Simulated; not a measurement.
# Simulated STM of W(100)-(2x1)-Tl, hollow site

What would an STM show on W(100)-(2x1)-Tl, hollow site at several biases?

Calculated with an electronic-structure code; plane-wave DFT, LDA, built-in PAW, in the first sound run; inputs show where later runs differ.

Most raw output is cut from this account.

## (1) The structure

The cell holds 11 atoms: 10 W and 1 Tl. Its edges and angles: a = 6.320 Å, b = 3.160 Å, c = 25.513 Å, α = 90.0°, β = 90.0°, γ = 90.0°. Vacuum lies along c.

## (2) Relaxation

The structure is relaxed first, because levels and dipoles at a surface follow the positions of the outer atoms.

File input.yaml:

```yaml
crystal:
  lattice:
    - [6.32, 0.0, 0.0]
    - [0.0, 3.16, 0.0]
    - [0.0, 0.0, 25.512965116]
  atoms:
    - { symbol: W, position: [0.0, 0.0, 0.3331639408] }
    - { symbol: W, position: [0.5, 0.0, 0.3331639408] }
    - { symbol: W, position: [0.25, 0.5, 0.3950932381] }
    - { symbol: W, position: [0.75, 0.5, 0.3950932381] }
    - { symbol: W, position: [0.0, 0.0, 0.4570225353] }
    - { symbol: W, position: [0.5, 0.0, 0.4570225353] }
    - { symbol: W, position: [0.25, 0.5, 0.5189518325] }
    - { symbol: W, position: [0.75, 0.5, 0.5189518325] }
    - { symbol: W, position: [0.0, 0.0, 0.5808811298] }
    - { symbol: W, position: [0.5, 0.0, 0.5808811298] }
    - { symbol: Tl, position: [0.25, 0.5, 0.6668360592] }
kpoints:
  mp_grid: { grid: [5, 9, 1] }
hamiltonian:
  xc: lda
scf:
  occupations: { method: fermi_dirac, width: 0.1 }
  convergence: { dr2_threshold: 1.0e-08 }
efield:
  axis: 3
  dipole_correction: true
  ramp_position: 0.97
  ramp_width: 0.06
relax:
  f_tol: 0.015
  max_steps: 90
  constraints: [{ sites: [0, 1, 2, 3] }]
output:
  write_potential: true
  write_density: true
  volumetric_format: npy
```

Launch:

```sh
dft run input.yaml --threads 4 --pin off --max-ram 6144MiB --backend cpu --events-out ev --progress --plain --runs-dir out
```

The job ended after 2.7 min (4 threads of Arm Neoverse V1, shared host; peak memory 1.4 GiB; 11 min of CPU time).

Step by step:

```csv
step,energy less that of the first step (eV),largest force component (eV/Å)
1,0.0000,1.2709
2,-0.3351,1.2601
3,-0.6086,0.7014
4,-0.7089,0.3418
5,-0.7238,0.1520
6,-0.7276,0.0277
7,-0.7277,0.0033
```

Forces are held to the 4 operations that the run works with; a distortion that breaks them can't arise in this run.

The atoms that moved most (Å):

```csv
atom,dx,dy,dz,length
Tl11,0.000,0.000,-0.635,0.635
W9,-0.157,0.000,-0.167,0.229
W10,0.157,0.000,-0.167,0.229
W8,0.000,0.000,-0.100,0.100
W6,-0.012,0.000,-0.046,0.048
W5,0.012,0.000,-0.046,0.048
W7,0.000,0.000,-0.014,0.014
```

This step gave:

```
energy at zero smearing        : -112434.7854 eV
work function, upper face      : 4.623 eV
work function, lower face      : 4.546 eV
dipole along the normal        : -0.008591 e·Å
step between the vacuum levels : 0.07784 eV
```

The relaxation took 7 steps and lowered the energy by 0.73 eV; the largest force on the free atoms ends at 0.0033 eV/Å.

The work function of the upper face is 4.62 eV.

## (3) Band densities for the images

This step: plane-wave DFT, LDA, built-in PAW; Tersoff-Hamann images.

In the Tersoff-Hamann model the current follows the density of the states between the Fermi level and the bias, at the tip's place. That density is a faint tail, so the mesh is dense, empty bands are added and converged tightly, and narrow windows give the spectrum.

File input.yaml:

```yaml
crystal:
  lattice:
    - [6.32, 0.0, 0.0]
    - [0.0, 3.16, 0.0]
    - [0.0, 0.0, 25.512965116]
  atoms:
    - { symbol: W, position: [0.0, 0.0, 0.3331639408] }
    - { symbol: W, position: [0.5, 0.0, 0.3331639408] }
    - { symbol: W, position: [0.25, 0.5, 0.3950932381] }
    - { symbol: W, position: [0.75, 0.5, 0.3950932381] }
    - { symbol: W, position: [0.0018614661, 0.0, 0.4552040549] }
    - { symbol: W, position: [0.4981385339, 0.0, 0.4552040549] }
    - { symbol: W, position: [0.25, 0.5, 0.518416178] }
    - { symbol: W, position: [0.75, 0.5, 0.5150336372] }
    - { symbol: W, position: [-0.0248046736, 0.0, 0.5743474297] }
    - { symbol: W, position: [0.5248046736, 0.0, 0.5743474297] }
    - { symbol: Tl, position: [0.25, 0.5, 0.6419658284] }
kpoints:
  mp_grid: { grid: [10, 20, 1] }
hamiltonian:
  xc: lda
scf:
  occupations: { method: fermi_dirac, width: 0.05 }
  convergence: { dr2_threshold: 1.0e-09 }
  n_extra_bands: 23
efield:
  axis: 3
  dipole_correction: true
  ramp_position: 0.97
  ramp_width: 0.06
output:
  band_densities:
    - { e_range: [-0.1, 0] }
    - { e_range: [-0.5, 0] }
    - { e_range: [-1.0, 0] }
    - { e_range: [0, 0.1] }
    - { e_range: [0, 0.5] }
    - { e_range: [0, 1.0] }
    - { e_range: [-2.0, -1.8] }
    - { e_range: [-1.8, -1.6] }
    - { e_range: [-1.6, -1.4] }
    - { e_range: [-1.4, -1.2] }
    - { e_range: [-1.2, -1.0] }
    - { e_range: [-1.0, -0.8] }
    - { e_range: [-0.8, -0.6] }
    - { e_range: [-0.6, -0.4] }
    - { e_range: [-0.4, -0.2] }
    - { e_range: [-0.2, 0.0] }
    - { e_range: [0.0, 0.2] }
    - { e_range: [0.2, 0.4] }
    - { e_range: [0.4, 0.6] }
    - { e_range: [0.6, 0.8] }
    - { e_range: [0.8, 1.0] }
    - { e_range: [1.0, 1.2] }
    - { e_range: [1.2, 1.4] }
    - { e_range: [1.4, 1.6] }
    - { e_range: [1.6, 1.8] }
    - { e_range: [1.8, 2.0] }
  band_residual_tolerance: 0.0001
  dos: { projected: true, e_range: [-5, 4] }
  write_potential: true
  write_density: true
  volumetric_format: npy
```

Elapsed: 3.3 min, on 4 threads; peak memory 3.6 GiB.

Numbers from this step:

```
energy at zero smearing        : -112434.7697 eV
work function, upper face      : 4.637 eV
work function, lower face      : 4.544 eV
dipole along the normal        : -0.01028 e·Å
decay constant at -0.1 V       : 1.223 Å⁻¹
decay constant at -0.5 V       : 1.224 Å⁻¹
decay constant at -1 V         : 1.248 Å⁻¹
decay constant at +0.1 V       : 1.204 Å⁻¹
decay constant at +0.5 V       : 1.167 Å⁻¹
decay constant at +1 V         : 1.115 Å⁻¹
step between the vacuum levels : 0.09319 eV
```

Tip height over the top atom over a1 and a2. Constant current at the density 1.144e-06 e/Å^3, sample bias +0.1 V.

Ten even steps from '0' (3.48 Å) to '9' (4.28 Å):
```
56778888876543210001235
56778888876543210001235
56788888876643210001245
56788888877653210001245
67788998887653210001245
67889999887654210001245
67889999887654210001345
67899999987654210001345
67899999987654210001346
67899999988754210001346
67899999988754210001346
67899999988754210001346
67899999988754210001346
67899999988754210001346
67899999987654210001346
67899999987654210001345
67889999887654210001345
67889999887654210001245
67788998887653210001245
56788888877653210001245
56788888876643210001245
56778888876543210001235
56778888876543210001235
56778888776543210001235
```
Columns: a1 from 0 to 0.978; rows upwards: a2 from 0 to 0.958.

Tip height over the top atom over a1 and a2. Constant current at the density 7.999e-06 e/Å^3, sample bias +0.5 V.

Ten even steps from '0' (3.34 Å) to '9' (4.29 Å):
```
67788998887654210001345
67888999887654210001345
67889999887654210001345
67889999887654310001345
67889999887654310001346
67889999987754310002346
67899999987754310002356
67899999988764310002356
77899999988764310002356
78899999988764310002356
78899999988764310002356
78899999988764310002356
78899999988764310002356
78899999988764310002356
77899999988764310002356
67899999988764310002356
67899999987754310002356
67889999987754310002346
67889999887654310001346
67889999887654310001345
67889999887654210001345
67888999887654210001345
67788998887654210001345
67788998887654210001345
```
Columns: a1 from 0 to 0.978; rows upwards: a2 from 0 to 0.958.

Tip height over the top atom over a1 and a2. Constant current at the density 2.713e-05 e/Å^3, sample bias +1 V.

Ten even steps from '_' (3.29 Å) to '@' (4.31 Å):
```
**####%%%%@@@@@@%%%%##**++--::..______..::==++
**####%%%%@@@@@@%%%%##**++==::..______..::==++
**##%%%%@@@@@@@@%%%%##**++==::..______..--==++
**##%%%%@@@@@@@@%%%%##**++==::..______..--==++
**##%%%%@@@@@@@@%%%%##**++==::..______..--==++
**##%%%%@@@@@@@@@@%%##**++==::..______..--==**
**##%%@@@@@@@@@@@@%%##**++==--..______..--==**
**##%%@@@@@@@@@@@@%%%%##++==--..______::--==**
**##%%@@@@@@@@@@@@%%%%##++==--..______::--++**
**##%%@@@@@@@@@@@@%%%%##**==--..______::--++**
**##%%@@@@@@@@@@@@%%%%##**==--..______::--++**
**##%%@@@@@@@@@@@@%%%%##**==--..______::--++**
**##%%@@@@@@@@@@@@%%%%##**==--..______::--++**
**##%%@@@@@@@@@@@@%%%%##**==--..______::--++**
**##%%@@@@@@@@@@@@%%%%##++==--..______::--++**
**##%%@@@@@@@@@@@@%%%%##++==--..______::--==**
**##%%@@@@@@@@@@@@%%##**++==--..______..--==**
**##%%%%@@@@@@@@@@%%##**++==::..______..--==**
**##%%%%@@@@@@@@%%%%##**++==::..______..--==++
**##%%%%@@@@@@@@%%%%##**++==::..______..--==++
**##%%%%@@@@@@@@%%%%##**++==::..______..--==++
**####%%%%@@@@@@%%%%##**++==::..______..::==++
**####%%%%@@@@@@%%%%##**++--::..______..::==++
**####%%%%@@@@%%%%%%##**++--::..______..::==++
```
Columns: a1 from 0 to 0.978; rows upwards: a2 from 0 to 0.958.

Tip height over the top atom over a1 and a2. Constant current at the density 9.975e-06 e/Å^3, sample bias -1 V.

Ten even steps from '0' (3.56 Å) to '9' (4.25 Å):
```
56788888876543210001235
56788888876543210001235
56788888877643210001235
56788998877643210001245
67789999887653210001245
67889999887653210001245
67889999987653210001245
67899999987654210001345
67899999987654210001345
67899999987654210001345
67899999987654210001345
67899999987654210001345
67899999987654210001345
67899999987654210001345
67899999987654210001345
67899999987654210001345
67889999987653210001245
67889999887653210001245
67789999887653210001245
56788998877643210001245
56788888877643210001235
56788888876543210001235
56788888876543210001235
56788888876543210001235
```
Columns: a1 from 0 to 0.978; rows upwards: a2 from 0 to 0.958.

Density over a1 and a2. Constant height 4 Å over the top atom, sample bias -1 V.

Ten even steps from '0' (0.37 × 1e-5 e/Å³) to '9' (1.92 × 1e-5 e/Å³):
```
34566777654321000000112
34567777654321000000112
34567777654321000000112
34567777664321000000112
34577887765321100000123
35678888765421100000123
35678888765431100000123
45678998865432100000123
45689999875432100000123
45789999875432100000123
45789999876432100000123
45789999876432100000123
45789999876432100000123
45789999875432100000123
45689999875432100000123
45678998865432100000123
35678888765431100000123
35678888765421100000123
34577887765321100000123
34567777664321000000112
34567777654321000000112
34567777654321000000112
34566777654321000000112
34566776654321000000112
```
Columns: a1 from 0 to 0.978; rows upwards: a2 from 0 to 0.958.

Table of local density of states 4 A over the top atom by energy, zero at the Fermi level; values in e/(Å³ eV):

```
energy (eV)  mean over the cell  over Tl (atom 11)  over W (atom 9)
      -1.90              2.9e-6             6.0e-6           2.5e-6
      -1.70              7.0e-6             1.4e-5           6.1e-6
      -1.50              1.5e-5             3.2e-5           1.3e-5
      -1.30              8.2e-6             1.5e-5           7.3e-6
      -1.10              9.8e-6             1.7e-5           8.9e-6
      -0.90              7.2e-6             1.1e-5           6.7e-6
      -0.70              4.3e-6             6.5e-6           4.1e-6
      -0.50              9.0e-6             1.5e-5           8.2e-6
      -0.30              7.6e-6             1.5e-5           6.4e-6
      -0.10              2.2e-5             4.9e-5           1.8e-5
      -0.05              1.1e-5             2.4e-5           9.5e-6
       0.05              1.1e-5             2.4e-5           9.7e-6
       0.10              1.2e-5             2.4e-5           1.1e-5
       0.30              1.6e-5             3.5e-5           1.3e-5
       0.50              2.9e-5             6.0e-5           2.4e-5
       0.70              4.1e-5             9.1e-5           3.3e-5
       0.90              3.8e-5             7.8e-5           3.2e-5
       1.10              3.8e-5             7.9e-5           3.1e-5
       1.30              3.7e-5             8.6e-5           2.8e-5
       1.50              6.5e-5             1.4e-4           5.1e-5
       1.70              6.0e-5             1.4e-4           4.5e-5
       1.90              1.0e-4             2.2e-4           8.7e-5
```

States from 0 to 1 eV. The planar mean of the window's density by height over the top atom:

| height over the top atom (Å) | planar mean of the window's density (e/Å³) |
| --- | --- |
| 1.50 | 0.00520 |
| 1.75 | 0.00333 |
| 2.00 | 0.00206 |
| 2.25 | 0.00124 |
| 2.50 | 7.3e-4 |
| 2.75 | 4.3e-4 |
| 3.00 | 2.5e-4 |
| 3.25 | 1.4e-4 |
| 3.50 | 8.3e-5 |
| 3.75 | 4.7e-5 |
| 4.00 | 2.7e-5 |
| 4.25 | 1.6e-5 |
| 4.50 | 8.9e-6 |
| 4.75 | 5.1e-6 |
| 5.00 | 2.9e-6 |
| 5.25 | 1.7e-6 |
| 5.50 | 9.6e-7 |
| 5.75 | 5.5e-7 |
| 6.00 | 3.2e-7 |
| 6.25 | 1.8e-7 |
| 6.50 | 1.1e-7 |
| 6.75 | 6.2e-8 |
| 7.00 | 3.6e-8 |
| 7.25 | 2.1e-8 |

Projected DOS per atom over height of the atomic layer and energy from the Fermi level. Layers: W2 W2 W2 W2 W2 Tl from below.

Values in states/eV, 22 rows by 6 columns, each cell a mean:
```
1.08 2.19 1.31 2.09 1.15 0.50
0.84 1.13 1.76 1.16 1.12 0.21
0.62 0.97 1.28 1.00 0.83 0.27
0.90 1.17 1.28 1.26 1.02 0.52
1.72 1.19 1.17 1.21 1.15 0.53
1.59 0.82 0.91 0.74 0.99 0.48
1.40 0.63 0.91 0.53 1.11 0.53
1.37 0.48 0.72 0.42 1.13 0.62
1.66 0.37 0.39 0.32 0.87 0.45
2.26 0.45 0.39 0.46 1.16 0.66
1.90 0.77 0.42 0.72 1.33 0.68
0.82 0.49 0.39 0.59 1.33 0.71
1.16 0.84 0.88 0.82 1.38 0.86
1.29 1.00 1.15 0.92 1.25 0.57
1.38 1.10 1.17 0.95 1.15 0.30
1.41 1.30 1.11 1.15 1.32 0.22
0.97 1.58 1.27 1.58 0.93 0.20
0.50 1.12 1.15 1.32 0.87 0.20
0.45 0.84 0.60 0.80 0.60 0.21
1.26 1.59 1.23 1.35 0.98 0.29
0.65 0.76 0.85 0.76 0.68 0.24
0.24 0.67 1.01 0.76 0.38 0.14
```
Columns: height of the atomic layer (Å) from 8.5 to 16.4 (not evenly spaced); rows upwards: energy from the Fermi level (eV) from -4.97 to 3.36.

Band density in the ca plane at fractional y = 0.500, with atoms of W and Tl within 0.2 Å of it.

Values in units of 1e-3 Å⁻³, 9 rows by 16 columns, each cell a mean:
```
 8.5  5.8  3.0  2.8  1.6  1.6  2.3  3.2  3.1  1.4  0.3  0.0  0.0  0.0  0.0  0.0
 3.5  3.5  6.7  5.8  1.8  4.7  3.4  1.6  1.2  0.5  0.1  0.0  0.0  0.0  0.0  0.0
 2.8  2.6  6.3  5.3  1.8  4.7  3.4  1.4  0.9  0.4  0.1  0.0  0.0  0.0  0.0  0.0
 7.4  5.7  4.2  3.5  1.6  2.1  2.6  2.9  2.6  1.1  0.3  0.0  0.0  0.0  0.0  0.0
10.0  5.6  1.2  2.0  2.3  1.9  1.9  3.6  4.3  2.8  0.8  0.1  0.0  0.0  0.0  0.0
 5.2  4.7  3.8  2.9  2.9  4.4  3.6  2.7  2.4  3.4  1.7  0.2  0.0  0.0  0.0  0.0
 1.8  1.6  5.0  3.0  2.0  5.9  5.6  2.0  2.5  3.7  2.2  0.2  0.0  0.0  0.0  0.0
 4.0  4.0  4.6  3.2  2.7  5.0  4.4  2.5  2.1  3.5  1.9  0.2  0.0  0.0  0.0  0.0
 9.4  5.6  1.3  2.1  2.6  2.3  2.0  3.5  4.3  3.2  1.0  0.1  0.0  0.0  0.0  0.0
```
Columns run along c (16.0 Å, from fractional 0.29 to 0.92 of the cell), rows up along a (6.3 Å). Atoms in or near the plane, at fractional coordinates: W at (0.40, 0.25), W at (0.40, 0.75), W at (0.52, 0.25), W at (0.52, 0.75), Tl at (0.64, 0.25).

Band density in the ca plane at fractional y = 0.500, with atoms of W and Tl within 0.2 Å of it.

Ten steps, logarithmic in the rise over the least value, from '0' (0.00 × 1e-2 Å⁻³) to '9' (4.60 × 1e-2 Å⁻³), each cell a mean:
```
89997655666666555667888776543211000000000000
88888887877666766777887665432110000000000000
77788899997677898887766554322100000000000000
66677799997677998986655544321100000000000000
66677799997677998986655544321100000000000000
77788899997677897887766554322100000000000000
88988887877666766777887765432210000000000000
89997655666666555667888776543211000000000000
99997655566666666667888877665321000000000000
89988766666677777667777777776432100000000000
78888888887777789877766567777542100000000000
67778899997678999988764688787642100000000000
66677799997678999998763688687642100000000000
67778899997678999988764588787642100000000000
78888888886777789877776567776542100000000000
89988766666677777667777777776432100000000000
99997655566666666667888877664321000000000000
```
Columns run along c (16.0 Å, from fractional 0.29 to 0.92 of the cell), rows up along a (6.3 Å). Atoms in or near the plane, at fractional coordinates: W at (0.40, 0.25), W at (0.40, 0.75), W at (0.52, 0.25), W at (0.52, 0.75), Tl at (0.64, 0.25).

Band density in the ca plane at fractional y = 0.500, with atoms of W and Tl within 0.2 Å of it.

Ten steps, logarithmic in the rise over the least value, from '0' (0.00 Å⁻³) to '9' (0.12 Å⁻³), each cell a mean:
```
78887654555566655567777766543210000000000000
77777776776666776777777655432100000000000000
66777898987667888877665554321100000000000000
56667798986667888976655443321000000000000000
56667798986667888976655443321000000000000000
66777898987667888877666554321100000000000000
77777776776666776777777655432100000000000000
78887654555566655567777766543210000000000000
78886544455666555566777776654311000000000000
77777765566666666677777777765321000000000000
66777887887667888887766566776431000000000000
55667898997667999987654587676531000000000000
55566688986567999987653688566532100000000000
56667898997667999987654587676531000000000000
66777887887667888887766566776431000000000000
77877765566666666677777777765321000000000000
78886544455666555566777776654311000000000000
```
Columns run along c (16.0 Å, from fractional 0.29 to 0.92 of the cell), rows up along a (6.3 Å). Atoms in or near the plane, at fractional coordinates: W at (0.40, 0.25), W at (0.40, 0.75), W at (0.52, 0.25), W at (0.52, 0.75), Tl at (0.64, 0.25).

By hand: a state at energy E under a flat barrier decays with κ = 0.512 √(barrier in eV) Å⁻¹. For the window at +0.1 V the mean barrier is 4.64 − (+0.05) = 4.59 eV, so κ = 1.10 Å⁻¹ for states at the zone centre; the fit gives 1.20 Å⁻¹. It is larger, as for states with momentum along the surface, which decay faster.

Over the biases and setpoints the corrugation runs from 0.69 to 1.3 Å.

## (4) Another functional: hamiltonian.xc = "rpbe"

This step: plane-wave DFT, RPBE, built-in PAW; Tersoff-Hamann images, but for the change named below.

The geometry is kept and the functional is RPBE; other changes against the main runs: but for the change named below files.

input.yaml, the sections that differ from step 3:

```yaml
hamiltonian:
  xc: rpbe
output:
  band_densities: [{ e_range: [-0.5, 0] }, { e_range: [0, 0.5] }]
  write_potential: true
  write_density: true
  volumetric_format: npy
# crystal, kpoints, scf, efield: as in step 3
```

It took 2.8 min on 4 threads; peak memory 3.6 GiB; 11 min of CPU time.

This step gave:

* energy at zero smearing: -115425.4941 eV
* work function, upper face: 4.174 eV
* work function, lower face: 4.101 eV
* dipole along the normal: -0.007992 e·Å
* decay constant at -0.5 V: 1.149 Å⁻¹
* decay constant at +0.5 V: 1.089 Å⁻¹
* step between the vacuum levels: 0.07241 eV

Tip height over the top atom over a1 and a2. Constant current at the density 2.858e-04 e/Å^3, sample bias -0.5 V.

Ten even steps from '0' (1.54 Å) to '9' (2.94 Å):
```
55677777766543210001234
56677887776543210001234
56778888776543210001234
56778888876543210001235
56788888877653210001245
67788999887654210001345
67889999887654210001345
67899999987654210001346
67899999988754310001346
67899999988764310001356
67899999988764310001356
78899999988764310001356
67899999988764310001356
67899999988764310001356
67899999988754310001346
67899999987654210001346
67889999887654210001345
67788999887654210001345
56788888877653210001245
56778888876543210001235
56778888776543210001234
56677887776543210001234
55677777766543210001234
45677777766543210001234
```
Columns: a1 from 0 to 0.978; rows upwards: a2 from 0 to 0.958.

The work function comes to 4.17 eV, -0.46 eV from the first level.

[end of part 1 of 2]

[Logs are printed without paths, hosts, clocks, repeated set-up lines and the standing remarks that a program may print on its own settings, such as how far it seeks lower states.]

[Hosts, paths, dates, database ids (printed as entryN), source tags and the programs' standing remarks are cut or masked in the printed files.]
